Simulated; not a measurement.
## Cl on Sr(100): change of the work function

Wanted: Δφ(θ) for Cl/Sr(100), starting from the hollow site.

Program: an electronic-structure code. Level of theory: plane-wave DFT, PBE, built-in PAW, in the first sound run; inputs show where later runs differ. Results are calculated unless marked as measured.

Most raw output is cut from this account.

## Step 1: The structure

The cell holds 4 atoms: 4 Sr. Cell: a = 4.299 Å, b = 4.299 Å, c = 27.120 Å, α = 90.0°, β = 90.0°, γ = 90.0°. Vacuum lies along c.

## Step 2: The clean slab

The bare slab comes first, as the zero from which every change is counted. The two lowest layers are held at bulk places and the upper ones relax. The dipole correction removes the false field that a one-sided slab makes across the periodic vacuum, so each face gets a flat vacuum level of its own.

File input.yaml:

```yaml
crystal:
  lattice:
    - [4.2992092296, 0.0, 0.0]
    - [0.0, 4.2992092296, 0.0]
    - [0.0, 0.0, 27.12]
  atoms:
    - { symbol: Sr, position: [0.5, 0.5, 0.3318584071] }
    - { symbol: Sr, position: [0.0, 0.0, 0.4439528024] }
    - { symbol: Sr, position: [0.5, 0.5, 0.5560471976] }
    - { symbol: Sr, position: [0.0, 0.0, 0.6681415929] }
kpoints:
  mp_grid: { grid: [7, 7, 1] }
hamiltonian:
  xc: pbe
scf:
  occupations: { method: fermi_dirac, width: 0.1 }
  convergence: { dr2_threshold: 1.0e-08 }
efield:
  axis: 3
  dipole_correction: true
  ramp_position: 0.97
  ramp_width: 0.06
relax:
  f_tol: 0.02
  max_steps: 60
  constraints: [{ sites: [0, 1] }]
output:
  write_potential: true
  write_density: true
  volumetric_format: npy
```

On the command line:

```sh
dft run input.yaml --threads 4 --pin off --max-ram 12288MiB --backend cpu --events-out ev --progress --plain --runs-dir out
```

Elapsed: 8.6 s, on 4 threads of Arm Neoverse V2, shared host; peak memory 0.7 GiB.

The steps of the relaxation:

```
step  energy less that of the first step (eV)  largest force component (eV/Å)
   1                                   0.0000                          0.0750
   2                                  -0.0023                          0.0486
   3                                  -0.0040                          0.0025
```

Forces are held to the 8 operations that the run works with; a distortion that breaks them can't arise in this run.

The atoms that moved most (Å):

```
atom     dx     dy      dz  length
 Sr4  0.000  0.000  -0.134   0.134
 Sr3  0.000  0.000  -0.036   0.036
```

Final coordinates:

```xyz
4
Lattice="4.2992 0.0000 0.0000 0.0000 4.2992 0.0000 0.0000 0.0000 27.1200" Properties=species:S:1:pos:R:3
Sr    2.1496    2.1496    9.0000
Sr    0.0000    0.0000   12.0400
Sr    2.1496    2.1496   15.0439
Sr    0.0000    0.0000   17.9858
```

This step gave:

```yaml
energy_at_zero_smearing: -14176.0912 eV
work_function_upper_face: 2.553 eV
dipole_along_the_normal: 0.001364 e·Å
```

Running mean over 3.04 Å of the planar mean; the ramp of the sawtooth is left out. Electron's electrostatic potential energy less the Fermi level against z:

```
z (Å)  electron's electrostatic potential energy less the Fermi level (eV)
  3.5                                                                 2.56
  4.0                                                                 2.56
  4.5                                                                 2.55
  5.0                                                                 2.51
  5.5                                                                 2.43
  6.0                                                                 2.26
  6.5                                                                 1.87
  7.0                                                                0.906
  7.5                                                                -1.19
  8.0                                                                -3.17
  8.5                                                                -3.94
  9.0                                                                -4.12
  9.5                                                                -4.10
 10.0                                                                -4.01
 10.5                                                                -3.94
 11.0                                                                -3.89
 11.5                                                                -3.87
 12.0                                                                -3.88
 12.5                                                                -3.92
 13.0                                                                -3.99
 13.5                                                                -4.07
 14.0                                                                -4.00
 14.5                                                                -3.91
 15.0                                                                -3.90
 15.5                                                                -3.95
 16.0                                                                -4.15
 16.5                                                                -4.40
 17.0                                                                -4.29
 17.5                                                                -4.18
 18.0                                                                -4.14
 18.5                                                                -3.92
 19.0                                                                -3.12
 19.5                                                                -1.12
 20.0                                                                0.948
 20.5                                                                 1.87
 21.0                                                                 2.25
 21.5                                                                 2.42
 22.0                                                                 2.50
 22.5                                                                 2.53
 23.0                                                                 2.54
 23.5                                                                 2.55
 24.0                                                                 2.55
```

The relaxation took 3 steps and lowered the energy by 0.0040 eV; the largest force on the free atoms ends at 0.0025 eV/Å.

The work function of the upper face is 2.55 eV.

## Step 3: The covered slab, k-mesh 3×3×1, coverage 0.111 ML

System of this step: Cl/Sr(100). The cell holds 37 atoms: 36 Sr and 1 Cl. Cell: a = 12.898 Å, b = 12.898 Å, c = 27.681 Å, α = 90.0°, β = 90.0°, γ = 90.0°. Vacuum lies along c.

The clean slab as it ended is repeated in the plane and the adsorbate is set on one face; the cell's size fixes the coverage, and the k-mesh shrinks with it to keep the sampling density about even. Adsorbate and upper layers relax, since the dipole depends on the height.

File input.yaml:

```yaml
crystal:
  lattice:
    - [12.8976276888, 0.0, 0.0]
    - [0.0, 12.8976276888, 0.0]
    - [0.0, 0.0, 27.6810589772]
  atoms:
    - { symbol: Sr, position: [0.1666666667, 0.1666666667, 0.3251320698] }
    - { symbol: Sr, position: [0.0, 0.0, 0.4349544579] }
    - { symbol: Sr, position: [0.1666666667, 0.1666666667, 0.5434737739] }
    - { symbol: Sr, position: [0.0, 0.0, 0.6497496673] }
    - { symbol: Sr, position: [0.1666666667, 0.5, 0.3251320698] }
    - { symbol: Sr, position: [0.0, 0.3333333333, 0.4349544579] }
    - { symbol: Sr, position: [0.1666666667, 0.5, 0.5434737739] }
    - { symbol: Sr, position: [0.0, 0.3333333333, 0.6497496673] }
[... 25 atom lines left out ...]
    - { symbol: Sr, position: [0.6666666667, 0.6666666667, 0.4349544579] }
    - { symbol: Sr, position: [0.8333333333, 0.8333333333, 0.5434737739] }
    - { symbol: Sr, position: [0.6666666667, 0.6666666667, 0.6497496673] }
    - { symbol: Cl, position: [0.1666666667, 0.1666666667, 0.6748679302] }
kpoints:
  mp_grid: { grid: [3, 3, 1] }
hamiltonian:
  xc: pbe
scf:
  occupations: { method: fermi_dirac, width: 0.1 }
  convergence: { dr2_threshold: 1.0e-08 }
efield:
  axis: 3
  dipole_correction: true
  ramp_position: 0.97
  ramp_width: 0.06
relax:
  f_tol: 0.02
  max_steps: 60
  constraints:
    - { sites: [0, 1, 4, 5, 8, 9, 12, 13, 16, 17, 20, 21, 24, 25, 28, 29, 32, 33] }
output:
  bader: true
  write_potential: true
  write_density: true
  volumetric_format: npy
```

Run time: 15 min. Hardware: 4 threads; peak memory 9.4 GiB.

This run has no spin polarisation although its electron count is odd.

Relaxation path:

```
step  energy less that of the first step (eV)  largest force component (eV/Å)
   1                                   0.0000                          0.2190
   2                                  -0.0112                          0.2010
   3                                  -0.0472                          0.1096
   4                                  -0.0641                          0.0198
   5                                  -0.0663                          0.0137
```

Forces are held to the 8 operations that the run works with; a distortion that breaks them can't arise in this run.

The atoms that moved most (Å):

```
atom      dx      dy      dz  length
Cl37   0.000   0.000   0.513   0.513
 Sr3   0.000   0.000  -0.130   0.130
Sr20  -0.050  -0.050   0.013   0.072
 Sr8   0.050  -0.050   0.013   0.072
Sr16  -0.050   0.050   0.013   0.072
 Sr4   0.050   0.050   0.013   0.072
Sr32   0.000  -0.008   0.002   0.009
Sr24  -0.008   0.000   0.002   0.009
```

The relaxed structure:

```cif
data_structure
_symmetry_space_group_name_H-M 'P 1'
_symmetry_Int_Tables_number 1
_cell_length_a 12.8976
_cell_length_b 12.8976
_cell_length_c 27.6811
_cell_angle_alpha 90.000
_cell_angle_beta 90.000
_cell_angle_gamma 90.000
_cell_volume 4604.71
loop_
_atom_site_label
_atom_site_type_symbol
_atom_site_fract_x
_atom_site_fract_y
_atom_site_fract_z
_atom_site_occupancy
Sr1 Sr 0.16667 0.16667 0.32513 1
Sr2 Sr 0.00000 0.00000 0.43495 1
Sr3 Sr 0.16667 0.16667 0.53876 1
Sr4 Sr 0.00386 0.00386 0.65021 1
Sr5 Sr 0.16667 0.50000 0.32513 1
Sr6 Sr 0.00000 0.33333 0.43495 1
Sr7 Sr 0.16667 0.49969 0.54354 1
Sr8 Sr 0.00386 0.32948 0.65021 1
Sr9 Sr 0.16667 0.83333 0.32513 1
Sr10 Sr 0.00000 0.66667 0.43495 1
Sr11 Sr 0.16667 0.83364 0.54354 1
Sr12 Sr 0.00066 0.66667 0.64983 1
Sr13 Sr 0.50000 0.16667 0.32513 1
Sr14 Sr 0.33333 0.00000 0.43495 1
Sr15 Sr 0.49969 0.16667 0.54354 1
Sr16 Sr 0.32948 0.00386 0.65021 1
Sr17 Sr 0.50000 0.50000 0.32513 1
Sr18 Sr 0.33333 0.33333 0.43495 1
Sr19 Sr 0.49969 0.49969 0.54364 1
Sr20 Sr 0.32948 0.32948 0.65021 1
Sr21 Sr 0.50000 0.83333 0.32513 1
Sr22 Sr 0.33333 0.66667 0.43495 1
Sr23 Sr 0.49969 0.83364 0.54364 1
Sr24 Sr 0.33267 0.66667 0.64983 1
Sr25 Sr 0.83333 0.16667 0.32513 1
Sr26 Sr 0.66667 0.00000 0.43495 1
Sr27 Sr 0.83364 0.16667 0.54354 1
Sr28 Sr 0.66667 0.00066 0.64983 1
Sr29 Sr 0.83333 0.50000 0.32513 1
Sr30 Sr 0.66667 0.33333 0.43495 1
Sr31 Sr 0.83364 0.49969 0.54364 1
Sr32 Sr 0.66667 0.33267 0.64983 1
Sr33 Sr 0.83333 0.83333 0.32513 1
Sr34 Sr 0.66667 0.66667 0.43495 1
Sr35 Sr 0.83364 0.83364 0.54364 1
Sr36 Sr 0.66667 0.66667 0.64973 1
Cl37 Cl 0.16667 0.16667 0.69341 1
```

Numbers from this step:

| Item | Value |
| --- | --- |
| energy at zero smearing | -128667.8701 eV |
| work function, upper face | 2.578 eV |
| dipole along the normal | -0.01710 e·Å |

Running mean over 3.04 Å of the planar mean; the ramp of the sawtooth is left out. Table of electron's electrostatic potential energy less the Fermi level by z:

```
z (Å)  electron's electrostatic potential energy less the Fermi level (eV)
  3.5                                                                 2.56
  4.0                                                                 2.55
  4.5                                                                 2.54
  5.0                                                                 2.50
  5.5                                                                 2.43
  6.0                                                                 2.25
  6.5                                                                 1.86
  7.0                                                                0.899
  7.5                                                                -1.20
  8.0                                                                -3.17
  8.5                                                                -3.94
  9.0                                                                -4.13
  9.5                                                                -4.10
 10.0                                                                -4.02
 10.5                                                                -3.95
 11.0                                                                -3.90
 11.5                                                                -3.88
 12.0                                                                -3.89
 12.5                                                                -3.93
 13.0                                                                -4.03
 13.5                                                                -4.13
 14.0                                                                -4.03
 14.5                                                                -3.92
 15.0                                                                -3.89
 15.5                                                                -3.93
 16.0                                                                -4.09
 16.5                                                                -4.32
 17.0                                                                -4.27
 17.5                                                                -4.27
 18.0                                                                -4.35
 18.5                                                                -4.19
 19.0                                                                -3.41
 19.5                                                                -1.41
 20.0                                                                0.697
 20.5                                                                 1.71
 21.0                                                                 2.20
 21.5                                                                 2.44
 22.0                                                                 2.53
 22.5                                                                 2.56
 23.0                                                                 2.57
 23.5                                                                 2.58
 24.0                                                                 2.58
 24.5                                                                 2.58
```

The relaxation took 5 steps and lowered the energy by 0.066 eV; the largest force on the free atoms ends at 0.014 eV/Å.

The covered face has 2.58 eV, +0.02 eV against the clean one; the bare back face has moved by -0.01 eV, a measure of how thin the slab is.

[end of part 1 of 3]

[Logs are printed without paths, hosts, clocks, repeated set-up lines and the standing remarks that a program may print on its own settings, such as how far it seeks lower states.]

[Hosts, paths, dates, database ids (printed as entryN), source tags and the programs' standing remarks are cut or masked in the printed files.]

[Maps of the electrostatic potential energy from the program leave out the sawtooth potential of an applied field or a dipole correction, so their vacuum need not be flat; planar profiles and work functions include it.]
